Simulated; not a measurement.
Computed results, one entry a study.

```
! title: Stack of 1T-HfTe2 under H-GaAs-Cl chair, unshifted in a perpendicular field
! method: plane-wave DFT, PBEsol-D3(BJ), built-in PAW (and 1 further level or step)
! program: unnamed code
! settings of one run: cutoff 420 eV, 12×12×1 k-mesh, smearing width 0.05 eV, 2 layers, stack of 1T-HfTe2 under H-GaAs-Cl chair, unshifted, PAW set soft 2
! cost: 9 runs, 11 min in all on 4 threads of Intel Xeon Platinum 8259CL at 2.50GHz (Skylake/Cascade Lake), shared host (the runs of this entry)
! notes: The program’s warnings: xc potential rough in thin density. There is no gap over 0.03 eV, with or without the field. The main runs have no spin polarisation; a magnetic state could lie lower and would change these results. Spin-orbit coupling is left out, which matters for the bands of elements this heavy.
! gap without field: none
! work function, upper face: 4.20 eV
! step between the vacuum levels: -0.602 eV
! equivalent conductor thickness, atoms held: 11.2 Å
CELL_PARAMETERS angstrom
3.90700 0.00000 0.00000
-1.95350 3.38356 0.00000
0.00000 0.00000 28.85835
ATOMIC_POSITIONS crystal
Te 0.66667 0.33333 0.31187
Hf 0.00000 0.00000 0.37293
Te 0.33333 0.66667 0.43383
Cl 0.66667 0.33333 0.53072
As 0.66667 0.33333 0.60584
Ga 0.33333 0.66667 0.63411
H 0.33333 0.66667 0.68813
```

[Logs are printed without paths, hosts, clocks, repeated set-up lines and the standing remarks that a program may print on its own settings, such as how far it seeks lower states.]

[Hosts, paths, dates, database ids (printed as entryN), source tags and the programs' standing remarks are cut or masked in the printed files.]

[Maps of the electrostatic potential energy from the program leave out the sawtooth potential of an applied field or a dipole correction, so their vacuum need not be flat; planar profiles and work functions include it.]
